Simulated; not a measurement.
# Quasiparticle gap of SnO2 (2H monolayer)

Aim: the quasiparticle gap of SnO2 (2H monolayer), starting from PBEsol.

Program: an electronic-structure code. Level of theory: PBEsol, then G0W0 on it, plane waves, PAW. Results are calculated unless marked as measured.

**1. Starting point**

The cell holds 3 atoms: 1 Sn and 2 O. Cell: a = 2.605 Å, b = 2.605 Å, c = 32.300 Å, α = 90.0°, β = 90.0°, γ = 120.0°. Vacuum lies along c.

The start is a generated structure, not a measured one. The Coulomb interaction is cut off across the vacuum.

**2. Relaxation**

A relaxation at this level of theory: leftover forces would pass straight into the levels.

This step: DFT, PBEsol, plane waves, PAW; PAW set soft_1.

The input, input.yaml:

```yaml
crystal:
  lattice:
    - [2.60473952, 0.0, 0.0]
    - [-1.30236976, 2.2557705946, 0.0]
    - [0.0, 0.0, 32.3]
  atoms:
    - { symbol: Sn, position: [0.3333333333, 0.6666666667, 0.5] }
    - { symbol: O, position: [0.6666666667, 0.3333333333, 0.5393685796] }
    - { symbol: O, position: [0.6666666667, 0.3333333333, 0.4606314204] }
  periodic: [true, true, false]
kpoints:
  mp_grid: { grid: [9, 9, 1] }
hamiltonian:
  xc: pbesol
  pseudopotentials: { kind: paw, paw: { folder: soft_1 }, xc_functional: pbe }
scf:
  occupations: { method: fermi_dirac, width: 0.02 }
relax:
  f_tol: 0.01
  max_steps: 100
  cell: {}
```

On the command line:

```sh
$ dft run input.yaml --threads 8 --pin off --max-ram 17510MiB --backend cpu --events-out ev --progress --plain --runs-dir out
```

Numbers of over 12 decimals in the logs are rounded to 6 here.

Output:

```text
Engine: dft, aarch64-unknown-linux-gnu
Pseudopotentials: kind: paw
Pseudopotential: Sn, paw, valence charge 14, recommended cutoff 420 eV (normal), soft_1/Sn.paw
Pseudopotential: O, paw, valence charge 6, recommended cutoff 420 eV (normal), soft_1/O.paw
Functional definition: PBEsol
  exchange = pbesol_x
  correlation = pbesol_c
Crystal: 3 atoms, lattice volume = 189.785 Å³
Basis set: ecut = 420 eV, 3797 PW (Γ), exchange–correlation on 36×36×432 points (8 copies of the dense FFT grid, shifted against one another)
Bands: 17, of which v1, the nominal top of the filled ones, is band 13 counted from 1 (12 counted from 0)
Symmetry: 12 space group operations
Space group: P-6m2 (ITA 187), of the structure as read, at distance tolerance 5.7e-5 Å
k-points: 12 of 81 (time reversal used)
Non-local potential: Sn, projectors of the file, l = 0: 2, l = 1: 2, l = 2: 2, l = 3: 1
Non-local potential: O, projectors of the file, l = 0: 2, l = 1: 2, l = 2: 1
PAW form: soft (Blöchl's): semilocal exchange-correlation on the pseudo side does not see the compensation charge
PAW frozen core: Sn, regenerated for the run's functional, and the local potential with it (the file was generated under x = pbe(κ = 0.804, μ = 0.219515), c = pbe(β = 0.066725))
PAW frozen core: O, regenerated for the run's functional, and the local potential with it (the file was generated under x = pbe(κ = 0.804, μ = 0.219515), c = pbe(β = 0.066725))
PAW one-centre angular grid: Sn, 590 points (default); XC on 64 Gauss nodes
PAW one-centre angular grid: O, 110 points (default); XC on 64 Gauss nodes
Initial density: superposition of atomic densities (neutral atoms: chi_scale 0, normalization atom)
Initial wavefunctions: pseudopotential atomic-orbital guess
Functional: x = pbesol(κ = 0.804, μ = 0.123457), c = pbesol(β = 0.046)
SCF iter   1: F=—  HF=-7068.404361 eV  |F-HF|=—  |Δ(HF+E_count)|=         —  Δρ=6.72e-2  dr2=8.95e0  ethr=3.10e-3  ⟨swp⟩=21.9  Hψ=2727  notcnv=0
preconditioner: auto → Resta (q_TF=auto, 1.959 Å⁻¹)  ε∞=1.4  [insulator: Δε(μ)=3.730 eV  Ē_g=21.523 eV  σ=0.020 eV  W_gap=1.00  n_scr=20 (ndim 8)  ℏωp=13.7 eV  f_vac=0.816  D(μ)=0.00/eV (n_scr^D=0)  ε∞_Penn≈1.4  vacuum switching on, ρ_ref=3.4e-2 e/Å³]
SCF iter   2: F=—  HF=-7066.437530 eV  |F-HF|=—  |Δ(HF+E_count)|=    1.97e0  Δρ=3.46e-2  dr2=1.84e0  ethr=3.10e-3  ⟨swp⟩=7.8  Hψ=974  notcnv=0  defer=2
SCF iter   3: F=—  HF=-7065.960749 eV  |F-HF|=—  |Δ(HF+E_count)|=   4.77e-1  Δρ=1.01e-2  dr2=8.66e-2  ethr=3.10e-3  ⟨swp⟩=5.9  Hψ=707  notcnv=0
SCF iter   4: F=—  HF=-7065.954691 eV  |F-HF|=—  |Δ(HF+E_count)|=   6.06e-3  Δρ=1.33e-3  dr2=3.30e-3  ethr=3.33e-4  ⟨swp⟩=5.2  Hψ=592  notcnv=0
SCF iter   5: F=—  HF=-7065.954280 eV  |F-HF|=—  |Δ(HF+E_count)|=   4.11e-4  Δρ=2.68e-4  dr2=1.25e-4  ethr=1.27e-5  ⟨swp⟩=5.8  Hψ=675  notcnv=0  defer=1
SCF iter   6: F=—  HF=-7065.954300 eV  |F-HF|=—  |Δ(HF+E_count)|=   2.05e-5  Δρ=6.26e-5  dr2=3.38e-6  ethr=4.80e-7  ⟨swp⟩=3.7  Hψ=518  notcnv=0
SCF iter   7: F=—  HF=-7065.954397 eV  |F-HF|=—  |Δ(HF+E_count)|=   9.69e-5  Δρ=1.17e-5  dr2=1.73e-7  ethr=1.30e-8  ⟨swp⟩=3.8  Hψ=569  notcnv=0
SCF iter   8: F=-7065.954397 eV  HF=-7065.954397 eV  |F-HF|=1.00e-9  |Δ(HF+E_count)|=   2.50e-8  Δρ=1.75e-6  dr2=4.19e-9  ethr=3.85e-10  ⟨swp⟩=9.5  Hψ=1273  notcnv=0
SCF 1 converged in 8 iterations: F = -7065.954397 eV  dr2 = 4.19e-9
  greatest PAW one-centre occupation: 0.998 electrons in one spin orbital (limit 2), on the Sn atom at site 0 (counted from 0), in its partial waves of l = 2
relax step   1: F+E_penalty+E_count = -7065.95439744 eV  Δ(F+E_penalty+E_count) = +0.000e0 eV  max|allowed force component| = 1.864e0 eV/Å  Δτ_max = 0.0000 Å  P = +69.528 N/m  Ω = 189.785 Å³  fix = [c, alpha, beta]  reactions: c +0.000 N/m  (8 SCF iters, dr2 threshold 1.00e-7 eV, accepted)
[... from here on, the SCF cycles and remarks between the steps are left out ...]
relax step   2: F+E_penalty+E_count = -7067.90695158 eV  Δ(F+E_penalty+E_count) = -1.953e0 eV  max|allowed force component| = 6.741e-1 eV/Å  Δτ_max = 0.0068 Å  P = +39.288 N/m  Ω = 208.961 Å³  energy of the carried Pulay correction = -9.591e-3 eV  fix = [c, alpha, beta]  reactions: c +0.000 N/m  (7 SCF iters, dr2 threshold 3.00e-7 eV, accepted)
relax step   3: F+E_penalty+E_count = -7068.96918543 eV  Δ(F+E_penalty+E_count) = -1.062e0 eV  max|allowed force component| = 2.238e-1 eV/Å  Δτ_max = 0.0189 Å  P = +18.432 N/m  Ω = 228.883 Å³  energy of the carried Pulay correction = -1.863e-2 eV  fix = [c, alpha, beta]  reactions: c +0.000 N/m  (6 SCF iters, dr2 threshold 3.00e-7 eV, accepted)
relax step   4: F+E_penalty+E_count = -7069.36474812 eV  Δ(F+E_penalty+E_count) = -3.956e-1 eV  max|allowed force component| = 2.167e-1 eV/Å  Δτ_max = 0.0248 Å  P = +3.263 N/m  Ω = 249.352 Å³  energy of the carried Pulay correction = -2.707e-2 eV  fix = [c, alpha, beta]  reactions: c +0.000 N/m  (6 SCF iters, dr2 threshold 3.00e-7 eV, accepted)
relax step   5: F+E_penalty+E_count = -7069.37866692 eV  Δ(F+E_penalty+E_count) = -1.392e-2 eV  max|allowed force component| = 1.081e-1 eV/Å  Δτ_max = 0.0004 Å  P = +0.432 N/m  Ω = 253.724 Å³  energy of the carried Pulay correction = -2.878e-2 eV  fix = [c, alpha, beta]  reactions: c +0.000 N/m  (6 SCF iters, dr2 threshold 3.00e-7 eV, accepted)
relax step   6: F+E_penalty+E_count = -7069.37911945 eV  Δ(F+E_penalty+E_count) = -4.525e-4 eV  max|allowed force component| = 5.355e-3 eV/Å  Δτ_max = 0.0042 Å  P = +0.004 N/m  Ω = 254.270 Å³  energy of the carried Pulay correction = -2.899e-2 eV  fix = [c, alpha, beta]  reactions: c +0.000 N/m  (5 SCF iters, dr2 threshold 3.00e-7 eV, accepted)
relax step   7: F+E_penalty+E_count = -7069.58162799 eV  Δ(F+E_penalty+E_count) = -2.025e-1 eV  max|allowed force component| = 2.556e-2 eV/Å  Δτ_max = 0.0000 Å  P = +3.791 N/m  Ω = 254.270 Å³  fix = [c, alpha, beta]  reactions: c +0.000 N/m  stress off target by 3.79e0 N/m on what of the cell is left free  SCF on the basis re-selected at this cell (its energy is not comparable with the rows above)  (8 SCF iters)
relax step   8: F+E_penalty+E_count = -7069.60691872 eV  Δ(F+E_penalty+E_count) = -2.529e-2 eV  max|allowed force component| = 6.993e-3 eV/Å  Δτ_max = 0.0039 Å  P = +0.820 N/m  Ω = 260.618 Å³  energy of the carried Pulay correction = -2.498e-3 eV  fix = [c, alpha, beta]  reactions: c +0.000 N/m  (6 SCF iters, dr2 threshold 3.00e-7 eV, accepted)
relax step   9: F+E_penalty+E_count = -7069.60740902 eV  Δ(F+E_penalty+E_count) = -4.903e-4 eV  max|allowed force component| = 4.164e-3 eV/Å  Δτ_max = 0.0013 Å  P = -0.103 N/m  Ω = 262.760 Å³  energy of the carried Pulay correction = -3.465e-3 eV  fix = [c, alpha, beta]  reactions: c -0.000 N/m  (4 SCF iters, dr2 threshold 3.00e-7 eV, accepted)
relax step  10: F+E_penalty+E_count = -7069.60755567 eV  Δ(F+E_penalty+E_count) = -1.466e-4 eV  max|allowed force component| = 2.922e-4 eV/Å  Δτ_max = 0.0004 Å  P = +0.004 N/m  Ω = 262.501 Å³  energy of the carried Pulay correction = -3.345e-3 eV  fix = [c, alpha, beta]  reactions: c +0.000 N/m  (4 SCF iters, dr2 threshold 1.69e-8 eV, accepted)
relax step  11: F+E_penalty+E_count = -7069.61102508 eV  Δ(F+E_penalty+E_count) = -3.469e-3 eV  max|allowed force component| = 2.453e-4 eV/Å  Δτ_max = 0.0000 Å  P = +0.039 N/m  Ω = 262.501 Å³  fix = [c, alpha, beta]  reactions: c +0.000 N/m  stress off target by 3.94e-2 N/m on what of the cell is left free  SCF on the basis re-selected at this cell (its energy is not comparable with the rows above)  (6 SCF iters)
basis re-selected at this cell: Δ(F+E_penalty+E_count) = -3.469e-3 eV, ΔP = +0.036 N/m vs the last step (what re-selecting the basis moved, of the pressure what is left beyond the Pulay correction that the steps carried, after the strain that the cell walked since its last selection, with what the two solves' SCF thresholds leave and, on support functions, any second-order correction that the steps lacked; it is no m [...]
SCF converged after 6 iterations
Free energy (F): -7069.611025 eV
Harris-Foulkes:  -7069.611025 eV  (|F-HF|=4.37e-10)
Internal energy: -7069.611025 eV  (E = F + TS)
E sigma→0 (E₀):  -7069.611025 eV
Fermi energy:    -8.149520 eV
--- Per-component energies (eV) ---
  E_band       = -527.343745
  E_kinetic    = 504.384281
  E_local      = -53998.257289  (includes V_loc(G=0)·N_el)
  E_nonlocal   = 252.159777
  E_hartree    = 26693.943474
  E_xc         = -265.098149
  E_vxc        = -260.752813  (∫ρ·V_xc dr)
  E_paw        = -4611.728065  (= ΣΔE_a)
  E_vpaw       = -412.766339  (= ΣTr[D̂ρ^β])
  E_aug_tail   = 0.001714  (compensation charges beyond the density's cutoff)
  E_ewald      = 24354.627817
  E_core_change = 0.355415  (= ΣΔE_core)
  E_smearing   = -0.000000  (= −TS)
  E_closure    = 0.000000  (closes the sum)
  Σ components = -7069.611025   (vs F -7069.611025, Δ=0.00e0)
--- Forces (eV/Å), atoms counted from 1 ---
  atom   1  Sn     0.00000000    -0.00000000     0.00000000
  atom   2  O     -0.00000000     0.00000000     0.00024531
  atom   3  O     -0.00000000     0.00000000    -0.00024531
  max |Σ_I F_I| component: 5.55e-17 eV/Å
--- 2D stress c σ (N/m, compression-positive) ---
        0.039446      -0.000000      -0.000000
       -0.000000       0.039446       0.000000
       -0.000000       0.000000       0.000000
  P = ½ c Tr σ = 0.0394 N/m
--- Relaxed structure (9 steps of the walk, 9 accepted, 2 SCFs on fresh bases) ---
  F+E_penalty+E_count = -7069.61102508 eV   max|allowed force component| = 2.453e-4 eV/Å   (the final SCF, on the basis selected at the relaxed cell)
  cell:  # Å, volume = 262.5009 Å³
    - [3.063366, 2.5458872089327402e-17, 0]
    - [-1.531683, 2.652953, 0]
    - [0, 0, 32.3]
  atoms:
    - { symbol: Sn, position: [0.333333, 0.666667, 0.500000] }
    - { symbol: O, position: [0.666667, 0.333333, 0.537803] }
    - { symbol: O, position: [0.666667, 0.333333, 0.462197] }
```

The job ended after 6.4 s (8 threads of Arm Neoverse V2, shared host; peak memory 0.6 GiB; 40 s of CPU time).

Step by step:

```tsv
step	energy less that of the first step (eV)	largest force component (eV/Å)	volume (Å³)
1	0.0000	1.8638	189.79
2	-1.9526	0.6741	208.96
3	-3.0148	0.2238	228.88
4	-3.4104	0.2167	249.35
5	-3.4243	0.1081	253.72
6	-3.4247	0.0054	254.27
7*	-3.6272	0.0256	254.27
8	-3.6525	0.0070	260.62
9	-3.6530	0.0042	262.76
10	-3.6532	0.0003	262.50
11*	-3.6566	0.0002	262.50
```

Relaxation steps marked * repeat the geometry before them on a plane-wave basis chosen anew for their cell, so energy and pressure can jump there.

The run keeps the 12 symmetry operations that it works with, so distortions that break them were not tested.

```tsv
cell as run	before	after	change
a (Å)	2.605	3.063	+17.6 %
b (Å)	2.605	3.063	+17.6 %
```

The atoms that moved most (Å, along periodic axes as changes of fractional coordinates times the final cell, across vacuum about the mean position):

```tsv
atom	dx	dy	dz	length
O2	0.000	0.000	-0.051	0.051
O3	0.000	0.000	0.051	0.051
```

Final coordinates:

```xyz
3
Lattice="3.0634 0.0000 0.0000 -1.5317 2.6530 0.0000 0.0000 0.0000 32.3000" Properties=species:S:1:pos:R:3
Sn    0.0000    1.7686   16.1500
O     1.5317    0.8843   17.3710
O     1.5317    0.8843   14.9290
```

**3. Bands along the symmetry lines**

Levels along a band path, at the cheap level, show where the edges lie and whether the meshes to come will hold them.

The cell differs from the one that the last finished run ended in (c 32.300 → 28.100 Å).

The input, input.yaml:

```yaml
crystal:
  lattice:
    - [3.0633657874, 0.0, 0.0]
    - [-1.5316828937, 2.652952593, 0.0]
    - [0.0, 0.0, 28.1]
  atoms:
    - { symbol: Sn, position: [0.3333333333, 0.6666666667, 0.5] }
    - { symbol: O, position: [0.6666666667, 0.3333333333, 0.5434533073] }
    - { symbol: O, position: [0.6666666667, 0.3333333333, 0.4565466927] }
  periodic: [true, true, false]
kpoints:
  mp_grid: { grid: [9, 9, 1] }
  band_path:
    path:
      - [0, 0, 0]
      - [0.5, 0, 0]
      - [0.3333333333333, 0.3333333333333, 0]
      - [0, 0, 0]
    npoints: 10
hamiltonian:
  xc: pbesol
  pseudopotentials: { kind: paw, paw: { folder: soft_1 }, xc_functional: pbe }
scf:
  occupations: { method: fermi_dirac, width: 0.02 }
  n_extra_bands: 5
output:
  eigenvalues: true
  forces: true
  stress: true
  write_density: true
  write_potential: true
  elf: true
  volumetric_format: npy
```

Output:

```text
[...]
Crystal: 3 atoms, lattice volume = 228.368 Å³
Basis set: ecut = 420 eV, 4437 PW (Γ), exchange–correlation on 48×48×384 points (8 copies of the dense FFT grid, shifted against one another)
Bands: 18, of which v1, the nominal top of the filled ones, is band 13 counted from 1 (12 counted from 0)
Symmetry: 12 space group operations
[...]
k-points: 12 of 81 (time reversal used)
[...]
SCF iter   1: F=—  HF=-7072.195726 eV  |F-HF|=—  |Δ(HF+E_count)|=         —  Δρ=5.87e-2  dr2=9.59e0  ethr=3.10e-3  ⟨swp⟩=13.3  Hψ=1974  notcnv=0
[...]
SCF iter   7: F=-7069.611107 eV  HF=-7069.611106 eV  |F-HF|=1.70e-7  |Δ(HF+E_count)|=   9.99e-6  Δρ=3.91e-6  dr2=2.46e-8  ethr=3.85e-10  ⟨swp⟩=28.9  Hψ=2995  notcnv=0
SCF 1 converged in 7 iterations: F = -7069.611107 eV  dr2 = 2.46e-8
[...]
NSCF: frozen V_eff on 31 k-points
WARN: The output density's exchange-correlation potential varies sharply where the density is thin. Do not read a vacuum level from v_tot or v_xc, or from such a field of the output density. On a cell that repeats whose density bears no net charge and no dipole along the vacuum's axis use v_es (v_loc + v_h of the components); under efield.dipole_correction with no amplitude use v_es + v_field, which holds any externa [...]
SCF converged after 7 iterations
Free energy (F): -7069.611107 eV
[...]
Internal energy: -7069.611107 eV  (E = F + TS)
E sigma→0 (E₀):  -7069.611107 eV
Fermi energy:    -8.149347 eV
[...]
--- Forces (eV/Å), atoms counted from 1 ---
  atom   1  Sn    -0.00000000     0.00000000     0.00000000
  atom   2  O      0.00000000    -0.00000000     0.00038874
  atom   3  O      0.00000000    -0.00000000    -0.00038874
  max |Σ_I F_I| component: 1.85e-17 eV/Å
--- 2D stress c σ (N/m, compression-positive) ---
        0.039884       0.000000       0.000000
        0.000000       0.039884       0.000000
        0.000000       0.000000       0.000000
  P = ½ c Tr σ = 0.0399 N/m
--- Band table (eV; the first three rows and the last of 12) ---
  k-point 0: bands = [... 9 lower, -9.8903, -9.3345, -9.3345, -9.2366, -7.8188, -2.6919, -0.2640 (-0.2712°), -0.0530, ... 1 higher]
  k-point 1: bands = [... 9 lower, -10.0631, -9.8086, -9.3549, -9.1593, -7.1233, -2.0973, -0.0409 (-0.0464°), 0.2091, ... 1 higher]
  k-point 2: bands = [... 9 lower, -10.7872, -10.4840, -9.4062, -8.9703, -6.0644, -1.0384, -0.8105 (-0.8105°), 0.7143, ... 1 higher]
  k-point 11: bands = [... 9 lower, -11.9047, -11.6040, -10.5058, -8.5110, -3.6576, -3.5801, 1.4827, 2.0860, ... 1 higher]
  ° read free of the cell's end (the report's vacuum.weakly_bound_levels)
```

It took 1.7 s on 8 threads; peak memory 0.59 GiB.

The column dr2 measures how far the density is from self-consistency, as an energy; F and HF (Harris–Foulkes) agree once it is small.

Numbers from this step:

```
filled bands                    : 13
gap                             : 0.6922 eV
valence top at                  : K
conduction bottom at            : Γ
least direct gap                : 1.418 eV
cell height                     : 28.10 Å
thickness between outer atoms   : 2.442 Å
ionisation potential (top face) : 8.511 eV
electron affinity (top face)    : 7.819 eV
```

The gap is indirect, with the least direct gap 0.73 eV higher.

Electronic bands along the path, in eV, zero at the top of the highest nominally filled band:

```tsv
point	band 10	band 11	band 12	band 13	band 14	band 15	band 16	band 17
Γ	-1.38	-0.82	-0.82	-0.73	0.69	5.82	8.25	8.46
halfway	-2.53	-2.09	-0.91	-0.40	2.68	6.99	8.04	9.47
M	-3.57	-2.75	-0.99	-0.07	3.94	4.49	9.54	10.76
halfway	-3.62	-3.09	-1.48	-0.04	4.52	4.74	10.11	10.16
K	-3.39	-3.09	-1.99	0.00	4.85	4.93	9.99	10.60
halfway	-2.75	-2.71	-1.11	-0.31	3.14	6.79	8.59	9.37
Γ	-1.38	-0.82	-0.82	-0.73	0.69	5.82	8.25	8.46
```

The electronic bands as a text plot (rows in eV, shown from -8.0 to 6.7 only):

```
    6.4 |   ++      ++                            ++       ++
    5.8 |+++          ++                       +++           ++++
    5.2 |               ++          +++++++++++
    4.5 |                 +++++++++++++++++++++
    3.9 |                 ++++++               +++
    3.3 |           ++++++                        ++++
    2.7 |         ++                                  +++
    2.1 |       ++                                       ++
    1.5 |   ++++                                           ++
    0.9 |+++                                                 ++++
    0.3 |                          **********
   -0.3 |     *********************          ****************
   -1.0 |*************************                  *************
   -1.6 |*******                  ****       *******     ********
   -2.2 |   ************              *******         ***  **
   -2.8 |       ******  ************  *****       *********
   -3.4 |         **************  ********************
   -4.0 |                 **********           ***
   -4.6 |                           **       **
   -5.2 |                             *******
   -5.9 |***********                                  ***********
   -6.5 |           ****              ****************
   -7.1 |               **************
   -7.7 |
         Γ                   M           K                      Γ
```

Electrostatic potential energy in the ca plane at fractional y = 0.333, with atoms of O within 0.2 Å of it. With pseudopotentials it is smooth inside the atoms' cores, unlike the true potential.

Values in eV, 5 rows by 16 columns, each cell a mean:
```
  0   0   0   0   0   0  -1 -21 -12 -16 -12   0   0   0   0   0
  0   0   0   0   0   0  -3 -38 -15 -27 -26   0   0   0   0   0
  0   0   0   0   0   0  -1 -22 -12 -17 -13   0   0   0   0   0
  0   0   0   0   0   0  -1  -5 -23 -15  -3   0   0   0   0   0
  0   0   0   0   0   0  -1  -5 -23 -15  -3   0   0   0   0   0
```
Columns run along c (16.0 Å, from fractional 0.19 to 0.76 of the cell; values clipped at the 3rd and 97th percentile), rows up along a (3.1 Å). Atoms in or near the plane, at fractional coordinates: O at (0.54, 0.67), O at (0.46, 0.67).

ELF in the ca plane at fractional y = 0.333, with atoms of O within 0.2 Å of it. It is the smooth field of the valence electrons, not physical close to the nuclei.

Ten even steps from '0' (0.00) to '9' (0.87), each cell a mean:
```
00000000000000001368885224788742000000000000
00000000000000013699888316879974100000000000
00000000000000013799668316748985200000000000
00000000000000002689887326889974100000000000
00000000000000001357875223687641000000000000
00000000000000000012222222232100000000000000
00000000000000000000012222110000000000000000
00000000000000000012332222333210000000000000
```
Columns run along c (16.0 Å, from fractional 0.19 to 0.76 of the cell), rows up along a (3.1 Å). Atoms in or near the plane, at fractional coordinates: O at (0.54, 0.67), O at (0.46, 0.67).

(Part 1 of 2 ends here.)

[Paths, hosts, dates, memory and timing lines, banners, echoed tables and standing remarks are left out of the program output.]

[Logs are printed without paths, hosts, clocks, repeated set-up lines and the standing remarks that a program may print on its own settings, such as how far it seeks lower states.]

[Runs of the session that timed out or met a known fault of the program may be left out.]

[Cells called generated may have been cut or substituted from an entry of the Crystallography Open Database or the Materials Project.]

[Hosts, paths, dates, database ids (printed as entryN), source tags and the programs' standing remarks are cut or masked in the printed files.]
